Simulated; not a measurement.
# Stack of 1T-SnS2 under alpha-Ga2Se3 ferroelectric layer, shifted by a third of the diagonal in a perpendicular field, part 2 of 2

Wanted: the out-of-plane response of the stack of 1T-SnS2 under alpha-Ga2Se3 ferroelectric layer, shifted by a third of the diagonal. A positive field points along +c.

Plane-wave DFT, PBE-D3(BJ), built-in PAW.

So far. Step 2 (Relaxation): The lattice constant a goes from 3.770 to 3.737 Å.

## 3. Single point, field 0, start network

A sawtooth potential applies the field, turning back in the middle of the vacuum. With the dipole correction the typed value is the field outside the slab. The induced dipole is small, so the SCF threshold is tight.

The cell differs from the one that the last finished run ended in (c 53.835 → 31.020 Å).

Input file input.yaml:

```yaml
crystal:
  lattice:
    - [3.7366505195, 0.0, 0.0]
    - [-1.8683252597, 3.2360342749, 0.0]
    - [0.0, 0.0, 31.0204128101]
  atoms:
    - { symbol: S, position: [0.6666666667, 0.3333333333, 0.2901315355] }
    - { symbol: Sn, position: [0.0, 0.0, 0.3370956547] }
    - { symbol: S, position: [0.3333333333, 0.6666666667, 0.3842631926] }
    - { symbol: Se, position: [0.3333333333, 0.6666666667, 0.5037232558] }
    - { symbol: Ga, position: [0.6666666667, 0.3333333333, 0.5414950547] }
    - { symbol: Se, position: [0.6666666667, 0.3333333333, 0.6171093143] }
    - { symbol: Ga, position: [0.0, 0.0, 0.6686688954] }
    - { symbol: Se, position: [0.3333333333, 0.6666666667, 0.7098684645] }
kpoints:
  mp_grid: { grid: [12, 12, 1] }
  band_path:
    path: [[0, 0, 0], [0.5, 0, 0], [0.33333333, 0.33333333, 0], [0, 0, 0]]
    npoints: 16
hamiltonian:
  xc: pbe
  dispersion: d3bj
scf:
  occupations: { method: fermi_dirac, width: 0.02585 }
  convergence: { dr2_threshold: 1.0e-10 }
efield:
  axis: 3
  dipole_correction: true
  ramp_position: 0.97
  ramp_width: 0.06
  amplitude: 0
output:
  dos: { projected: true, e_range: [-6, 5] }
  write_potential: true
  write_density: true
  volumetric_format: npy
  elf: true
```

On the command line:

```sh
$ dft run input.yaml --threads 4 --pin off --max-ram 8192MiB --backend cpu --events-out ev --progress --plain --runs-dir out
```

Numbers of over 12 decimals in the logs are rounded to 6 here.

Output:

```text
[...]
Crystal: 8 atoms, lattice volume = 375.097 Å³
Basis set: ecut = 420 eV, 7363 PW (Γ)
Bands: 60, of which v1, the nominal top of the filled ones, is band 50 counted from 1 (49 counted from 0)
Symmetry: 6 space group operations
[...]
k-points: 19 of 144 (time reversal used)
[...]
SCF iter   1: F=—  HF=-31807.409099 eV  |F-HF|=—  |Δ(HF+E_count)|=         —  Δρ=1.60e-3  dr2=2.01e-1  ethr=1.77e-3  p=0.019 e·Å  D=9.26e-3 V/Å  ΔV_dip=-0.29 eV  dr2_dipole=1.07e-1  V_vac-E_F(+/−)=5.33/5.62 eV  ⟨swp⟩=8.9  Hψ=4854  notcnv=0  defer=4
efield: sawtooth ramp at fractional position 0.9700 (set: `efield.ramp_position`, or a place that a band, a saddle search or an elastic batch's reference lends), width 0.0600; the density the first Hamiltonian is built on has a dipole p = 0.019 e·Å; the dipole correction subtracts the counter field D = 9.26e-3 V/Å, which shifts the + side's vacuum level by -0.29 eV against the − side's; the planar-averaged density in the ramp window peaks in size at 1.2e-5 e/Å³
[...]
SCF iter   2: F=—  HF=-31807.779649 eV  |F-HF|=—  |Δ(HF+E_count)|=   3.71e-1  Δρ=1.03e-2  dr2=1.96e1  ethr=2.01e-4  p=-0.140 e·Å  D=-6.76e-2 V/Å  ΔV_dip=2.10 eV  dr2_dipole=1.34e1  V_vac-E_F(+/−)=6.48/4.39 eV  ⟨swp⟩=3.7  Hψ=1783  notcnv=0  defer=59  recentre
[...]
SCF iter  18: F=-31807.369728 eV  HF=-31807.369728 eV  |F-HF|=1.89e-10  |Δ(HF+E_count)|=  2.55e-11  Δρ=2.62e-8  dr2=2.32e-12  ethr=1.00e-12  p=-0.036 e·Å  D=-1.72e-2 V/Å  ΔV_dip=0.53 eV  dr2_dipole=1.77e-13  V_vac-E_F(+/−)=5.85/5.32 eV  ⟨swp⟩=14.5  Hψ=3450  notcnv=0
SCF 1 converged in 18 iterations: F = -31807.369728 eV  dr2 = 2.32e-12
[...]
NSCF: frozen V_eff on 49 k-points
efield: sawtooth ramp at fractional position 0.9700 (kept from the solve that this one continues, or follows in the run), width 0.0600; the density the first Hamiltonian is built on has a dipole p = -0.036 e·Å; the dipole correction subtracts the counter field D = -1.72e-2 V/Å, which shifts the + side's vacuum level by +0.53 eV against the − side's; the planar-averaged density in the ramp window peaks in size at 7.0e-6 e/Å³
[...]
SCF converged after 18 iterations
Free energy (F): -31807.369728 eV
[...]
Internal energy: -31807.367075 eV  (E = F + TS)
E sigma→0 (E₀):  -31807.368402 eV
Entropy (-TS):   -0.002653 eV (-0.332 meV/atom)
Fermi energy:    1.023564 eV
Dipole field:    D = -0.017218 V/Å  (p = -0.035692 e·Å, saw-weighted, corrected)
Work function:   Φ+ = 5.8538 eV   Φ− = 5.3197 eV
Levels:          The Fermi level and band energies are counted from a zero that moves with the ramp; work functions are not
[...]
--- Band table (eV; the first three rows and the last of 19) ---
  k-point 0: bands = [... 46 lower, 0.6717, 0.6717, 0.8136, 0.8136, 1.6154, 2.2952, 3.1415, 3.2187, ... 6 higher]
  k-point 1: bands = [... 46 lower, -0.0055, 0.3631, 0.5531, 0.9611, 1.9366, 2.6959, 3.5251, 3.6292, ... 6 higher]
  k-point 2: bands = [... 46 lower, -0.3925, -0.0805, -0.0468, 0.9879, 2.2132, 3.0820, 3.8435, 4.0428, ... 6 higher]
  k-point 18: bands = [... 46 lower, -1.1991, -1.0351, -0.9418, 0.3018, 2.1214, 2.8289, 3.3846, 5.0086, ... 6 higher]
```

The job ended after 55 s (4 threads of Intel Xeon at 2.50GHz (Skylake/Cascade Lake), shared host; peak memory 1.3 GiB; 3.5 min of CPU time).

In the SCF lines HF is the Harris–Foulkes energy and dr2 the Hartree energy of the density residual, in eV; the loop may stop once dr2 is under the threshold and the program's other checks hold. Hψ counts applications of the Hamiltonian.

This step gave:

```
energy at zero smearing        : -31807.3684 eV
work function, upper face      : 5.854 eV
work function, lower face      : 5.320 eV
dipole along the normal        : -0.03569 e·Å
step between the vacuum levels : 0.5341 eV
```

Running mean over a fixed 2.7 Å (it still follows the layers) of the planar mean; the ramp of the sawtooth is left out. Table of electron's electrostatic potential energy less the Fermi level by z:

```tsv
z (Å)	electron's electrostatic potential energy less the Fermi level (eV)
4	5.32
5	5.32
6	5.29
7	4.68
8	1.17
9	-2.45
10	-4.59
11	-4.50
12	-2.30
13	1.17
14	2.60
15	-0.759
16	-4.02
17	-3.03
18	-1.38
19	-1.15
20	-3.15
21	-3.63
22	-1.81
23	1.96
24	4.98
25	5.81
26	5.85
27	5.85
```

The density of states has structure finer than the step of the table below, so its rows give means over 0.2 eV, whole bins alone (the curve runs from -6 to 1.99 eV). Peaks (eV: height): -4.43: 8.50, -3.41: 8.61, -2.22: 10.8, -1.81: 14.8, -1.29: 19.5, -0.76: 11.6, 1.20: 15.9.

Density of states against energy, zero at the Fermi level; means over each step:

```tsv
energy (eV)	density of states (states/eV a cell)
-5.8	0.730
-5.6	1.43
-5.4	2.27
-5.2	2.89
-5.0	1.63
-4.8	1.98
-4.6	2.53
-4.4	6.23
-4.2	5.83
-4.0	5.14
-3.8	5.26
-3.6	5.13
-3.4	5.68
-3.2	3.56
-3.0	5.28
-2.8	5.04
-2.6	5.83
-2.4	5.74
-2.2	7.29
-2.0	7.13
-1.8	10.8
-1.6	5.35
-1.4	4.09
-1.2	4.91
-1.0	1.56
-0.8	4.51
-0.6	2.63
-0.4	3.13
-0.2	1.69
0.0	0.553
0.2	0.806
0.4	0.931
0.6	1.11
0.8	1.67
1.0	3.40
1.2	3.40
1.4	1.14
1.6	1.67
1.8	3.51
```

Projected DOS per atom over height of the atomic layer and energy from the Fermi level. Layers: S Sn S Se Ga Se Ga Se from below.

Values in states/eV, 22 rows by 8 columns, each cell a mean:
```
0.01 0.01 0.01 0.59 0.83 0.40 0.75 0.56
0.01 0.02 0.02 0.19 0.27 0.13 0.35 0.25
0.83 1.03 0.82 0.05 0.06 0.04 0.11 0.07
0.42 0.54 0.42 0.00 0.01 0.00 0.00 0.00
0.26 0.34 0.26 0.00 0.00 0.00 0.00 0.00
0.07 0.10 0.07 0.01 0.01 0.30 0.01 0.23
0.00 0.00 0.00 0.07 0.03 1.34 0.08 0.97
0.00 0.00 0.01 0.14 0.06 1.50 0.13 1.62
0.02 0.00 0.02 0.18 0.08 0.68 0.18 1.36
0.36 0.01 0.38 0.56 0.17 0.97 0.28 1.82
2.99 0.07 3.07 0.86 0.20 0.74 0.30 0.88
1.86 0.11 1.71 0.93 0.22 0.87 0.43 0.90
0.88 0.15 0.74 1.59 0.32 0.85 0.43 0.67
0.61 0.22 0.57 1.77 0.47 0.52 0.36 0.58
0.95 0.40 0.97 0.84 0.32 0.34 0.22 0.33
0.96 0.55 1.00 0.84 0.38 0.70 0.38 0.49
0.77 0.53 0.83 1.12 0.63 0.64 0.32 0.36
0.61 0.44 0.66 0.93 0.56 1.21 0.68 0.64
0.48 0.37 0.52 0.28 0.14 0.08 0.11 0.11
0.61 0.56 0.63 0.12 0.06 0.07 0.12 0.10
0.50 0.50 0.52 0.11 0.06 0.09 0.17 0.13
0.00 0.00 0.00 0.10 0.06 0.13 0.27 0.19
```
Columns: height of the atomic layer (Å) from 9 to 22.0 (not evenly spaced); rows upwards: energy from the Fermi level (eV) from -5.96 to 1.96.

Electronic bands along the path, in eV, zero at the Fermi level:

```tsv
point	band 47	band 48	band 49	band 50	band 51	band 52	band 53	band 54
Γ	-0.35	-0.35	-0.21	-0.21	0.59	1.27	2.12	2.20
halfway	-1.64	-1.53	-1.25	-0.13	0.92	1.83	2.52	3.25
M	-1.87	-1.80	-1.27	-0.39	-0.01	1.08	1.53	2.66
halfway	-2.14	-1.85	-1.63	-0.76	0.73	1.75	2.13	3.61
K	-2.22	-2.06	-1.97	-0.72	1.10	1.81	2.36	3.98
halfway	-1.79	-1.44	-1.05	-0.81	1.20	2.23	2.96	3.78
Γ	-0.35	-0.35	-0.21	-0.21	0.59	1.27	2.12	2.20
```

Electrostatic potential energy in the ca plane at fractional y = 0.333, with atoms of S and Ga and Se within 0.2 Å of it. With pseudopotentials it is smooth inside the atoms' cores, unlike the true potential.

Ten even steps from '0' (-23 eV) to '9' (7 eV), each cell a mean:
```
99999999999999999986567777888999999998875456
99999999999999999850004788899999999998751002
99999999999999999820001788999999999998730000
99999999999999999820001788999999999998730000
99999999999999999840004788899999999998751002
99999999999999999985457778888999999998875346
99999999999999999998887666778899999988777778
99999999999999999999887545677889999987667889
99999999999999999999887545677789999987667889
99999999999999999998887656778899999988777788
```
Columns run along c (16.0 Å, from fractional 0.06 to 0.57 of the cell; values clipped at the 3rd and 97th percentile), rows up along a (3.7 Å). Atoms in or near the plane, at fractional coordinates: S at (0.29, 0.67), Ga at (0.54, 0.67).

ELF in the ca plane at fractional y = 0.333, with atoms of S and Ga and Se within 0.2 Å of it. It is the smooth field of the valence electrons, not physical close to the nuclei.

Ten even steps from '0' (0.00) to '9' (0.92), each cell a mean:
```
00013678888632223432100023454322245788863223
00136899878852001100000001122211247777874101
00147999416862000000000000122100257743675100
00147999415862000000000000122100257732575100
00136899878852001100000001122211247777874101
00014688888632123332100013444322246788863123
00001245665322356665300145666542223566642246
00000001122222368887400257777642000112222347
00000000112222368887410257777642000011122347
00000134554322357775300146676642112456532246
```
Columns run along c (16.0 Å, from fractional 0.19 to 0.70 of the cell), rows up along a (3.7 Å). Atoms in or near the plane, at fractional coordinates: S at (0.29, 0.67), Ga at (0.54, 0.67), Se at (0.62, 0.67).

Valence density in the ca plane at fractional y = 0.333, with atoms of S and Ga and Se within 0.2 Å of it. It is the smooth field of the valence electrons, not physical close to the nuclei.

Values in e/Å³, 6 rows by 16 columns, each cell a mean:
```
 1  1  0  0  0  0  0  0  1  0  1  1  0  0  0  0
 1  1  0  0  0  0  0  0 13  3  5 12  0  0  0  0
 1  1  0  0  0  0  0  0  7  2  3  7  0  0  0  0
 0  0  0  0  0  0  0  0  0  0  0  0  0  0  0  0
 0  0  0  0  0  0  0  0  0  0  0  0  0  0  0  0
 0  0  0  0  0  0  0  0  0  0  0  0  0  0  0  0
```
Columns run along c (16.0 Å, from fractional 0.26 to 0.78 of the cell), rows up along a (3.7 Å). Atoms in or near the plane, at fractional coordinates: S at (0.29, 0.67), Ga at (0.54, 0.67), Se at (0.62, 0.67).

The work function of the upper face is 5.85 eV.

## 4. Atoms held, field 0.1 V/Å

input.yaml: that of step 3 with these lines changed.

```diff
@@ -28,7 +28,6 @@
   dipole_correction: true
-  ramp_position: 0.97
-  ramp_width: 0.06
-  amplitude: 0
+  ramp_position: 0.9645
+  ramp_width: 0.0758
+  amplitude: 0.1
 output:
-  dos: { projected: true, e_range: [-6, 5] }
   write_potential: true
@@ -36,2 +35 @@
   volumetric_format: npy
-  elf: true
```

Output:

```text
[...]
Crystal: 8 atoms, lattice volume = 375.097 Å³
Basis set: ecut = 420 eV, 7363 PW (Γ)
Bands: 60, of which v1, the nominal top of the filled ones, is band 50 counted from 1 (49 counted from 0)
Symmetry: 6 space group operations
[...]
k-points: 19 of 144 (time reversal used)
[...]
k-point 0: bands = [... 46 lower, 0.6787, 0.6787, 0.8198, 0.8198, 1.6000, 2.3010, 3.1291, 3.2310, ... 6 higher]
  k-point 1: bands = [... 46 lower, 0.0053, 0.3701, 0.5596, 0.9674, 1.9209, 2.7025, 3.5119, 3.6406, ... 6 higher]
  k-point 2: bands = [... 46 lower, -0.3861, -0.0734, -0.0351, 0.9940, 2.1986, 3.0891, 3.8482, 4.0292, ... 6 higher]
  k-point 18: bands = [... 46 lower, -1.1909, -1.0552, -0.9522, 0.3154, 2.1059, 2.8363, 3.3898, 5.0151, ... 6 higher]
[key lines of the parts left out:]
SCF converged after 21 iterations
Free energy (F): -31807.371111 eV
Fermi energy:    1.022687 eV
Dipole field:    D = 0.030562 V/Å  (p = 0.063353 e·Å, saw-weighted, corrected)
```

It took 57 s on 4 threads; peak memory 1.2 GiB.

The dipole is 0.0634 e·Å, 0.0990 e·Å from its value without field.

## 5. Single point, field -0.1 V/Å

input.yaml: that of step 4 with these lines changed.

```diff
@@ -30,3 +30,3 @@
   ramp_width: 0.0758
-  amplitude: 0.1
+  amplitude: -0.1
 output:
```

Output:

```text
[...]
Crystal: 8 atoms, lattice volume = 375.097 Å³
Basis set: ecut = 420 eV, 7363 PW (Γ)
Bands: 60, of which v1, the nominal top of the filled ones, is band 50 counted from 1 (49 counted from 0)
Symmetry: 6 space group operations
[...]
k-points: 19 of 144 (time reversal used)
[...]
k-point 0: bands = [... 46 lower, 0.6606, 0.6606, 0.8039, 0.8039, 1.6278, 2.2861, 3.1496, 3.2043, ... 6 higher]
  k-point 1: bands = [... 46 lower, -0.0201, 0.3523, 0.5430, 0.9512, 1.9497, 2.6857, 3.5353, 3.6145, ... 6 higher]
  k-point 2: bands = [... 46 lower, -0.4023, -0.0915, -0.0621, 0.9780, 2.2253, 3.0711, 3.8345, 4.0541, ... 6 higher]
  k-point 18: bands = [... 46 lower, -1.2113, -1.0172, -0.9339, 0.2845, 2.1344, 2.8178, 3.3759, 4.9984, ... 6 higher]
[key lines of the parts left out:]
SCF converged after 22 iterations
Free energy (F): -31807.378247 eV
Fermi energy:    1.022333 eV
Dipole field:    D = -0.064959 V/Å  (p = -0.134654 e·Å, saw-weighted, corrected)
```

The job ended after 61 s (4 threads; peak memory 1.2 GiB).

The dipole is -0.135 e·Å, -0.0990 e·Å from its value without field, and the gap 0.046 eV.

## 6. Response, atoms held

This step: plane-wave DFT, PBE-D3(BJ), built-in PAW; response to a field along the normal, atoms held.

The dipoles give the slope, and the difference of two potentials shows where the field is screened.

Numbers from this step:

| Quantity | Value |
| --- | --- |
| equivalent conductor thickness p/(ε₀AE) | 14.82 Å |
| distance between the outer atoms | 13.02 Å |

Table of dipole of the cell by applied field:

```tsv
applied field (V/Å)	dipole of the cell (e·Å)
-0.1000	-0.135
0.0000	-0.0357
0.1000	0.0634
```

Local field over the applied field, running mean. From the potentials at -0.1 and 0.1 V/Å; running mean over 2.8 Å. The local field over applied field by z:

```tsv
z (Å)	local field over applied field
4.5	0.999
5.0	0.997
5.5	0.990
6.0	0.971
6.5	0.922
7.0	0.824
7.5	0.684
8.0	0.521
8.5	0.355
9.0	0.213
9.5	0.112
10.0	0.0572
10.5	0.0340
11.0	0.0289
11.5	0.0278
12.0	0.0260
12.5	0.0272
13.0	0.0339
13.5	0.0381
14.0	0.0394
14.5	0.0351
15.0	0.0256
15.5	0.0152
16.0	0.00745
16.5	0.00123
17.0	-0.00524
17.5	-0.0112
18.0	-0.0128
18.5	-0.00552
19.0	0.0111
19.5	0.0250
20.0	0.0280
20.5	0.0324
21.0	0.0506
21.5	0.0875
22.0	0.168
22.5	0.302
23.0	0.470
23.5	0.636
24.0	0.783
24.5	0.894
25.0	0.957
25.5	0.984
26.0	0.995
26.5	0.998
```

Electrons, planar mean, per unit field. Table of induced electron density by z:

z (Å), induced electron density (e/Å³ per V/Å) and a bar from the least value:
```
        5    0.00001 ###############
        6    0.00011 ###############
        7    0.00088 ###################
        8    0.00336 ##############################
        9    0.00139 #####################
       10   -0.00046 #############
       11    0.00057 #################
       12    0.00019 ################
       13   -0.00036 #############
       14    0.00011 ###############
       15    0.00023 ################
       16    0.00001 ###############
       17   -0.00002 ###############
       18    0.00019 ################
       19   -0.00032 #############
       20   -0.00052 #############
       21    0.00093 ###################
       22   -0.00139 #########
       23   -0.00329 
       24   -0.00118 ##########
       25   -0.00017 ##############
       26   -0.00002 ###############
```

The smaller of the gaps on the path and on the k-mesh, counted as 0 under 0.03 eV. Gap against applied field:

```tsv
applied field (V/Å)	gap (eV)
-0.1000	0.0462
0.0000	0
0.1000	0
```

By hand: between -0.1 and 0.1 V/Å the dipole changes by 0.1980 e·Å, a slope of 0.9900 e·Å²/V. A perfect conductor of thickness t has p = ε₀AEt, so t = 180.95 × 0.9900 / 12.092 = 14.82 Å (e/ε₀ = 180.95 V·Å, A in Å²).

The induced dipole is that of a conductor 14.82 Å thick.

## 7. Summary of results

| Quantity | Value |
| --- | --- |
| gap without field | none |
| work function, upper face | 5.85 eV |
| step between the vacuum levels | 0.534 eV |
| equivalent conductor thickness, atoms held | 14.8 Å |

The induced dipole equals that of a perfect conductor 14.82 Å thick, while the outer atoms lie 13.02 Å apart. The two faces differ: the vacuum level above lies 0.53 eV higher than the one below. A gap of 0.05 eV has opened at -0.1 V/Å. Spin-orbit coupling is left out, which matters for the bands of elements this heavy.

[Logs are printed without paths, hosts, clocks, repeated set-up lines and the standing remarks that a program may print on its own settings, such as how far it seeks lower states.]

[Hosts, paths, dates, database ids (printed as entryN), source tags and the programs' standing remarks are cut or masked in the printed files.]

[Maps of the electrostatic potential energy from the program leave out the sawtooth potential of an applied field or a dipole correction, so their vacuum need not be flat; planar profiles and work functions include it.]

[The density of states shown here was stored with 400 of the rows of the run's finer table, so its peaks can read low, often by over a quarter, or be missed, and its means over a window can be off by a tenth or more.]
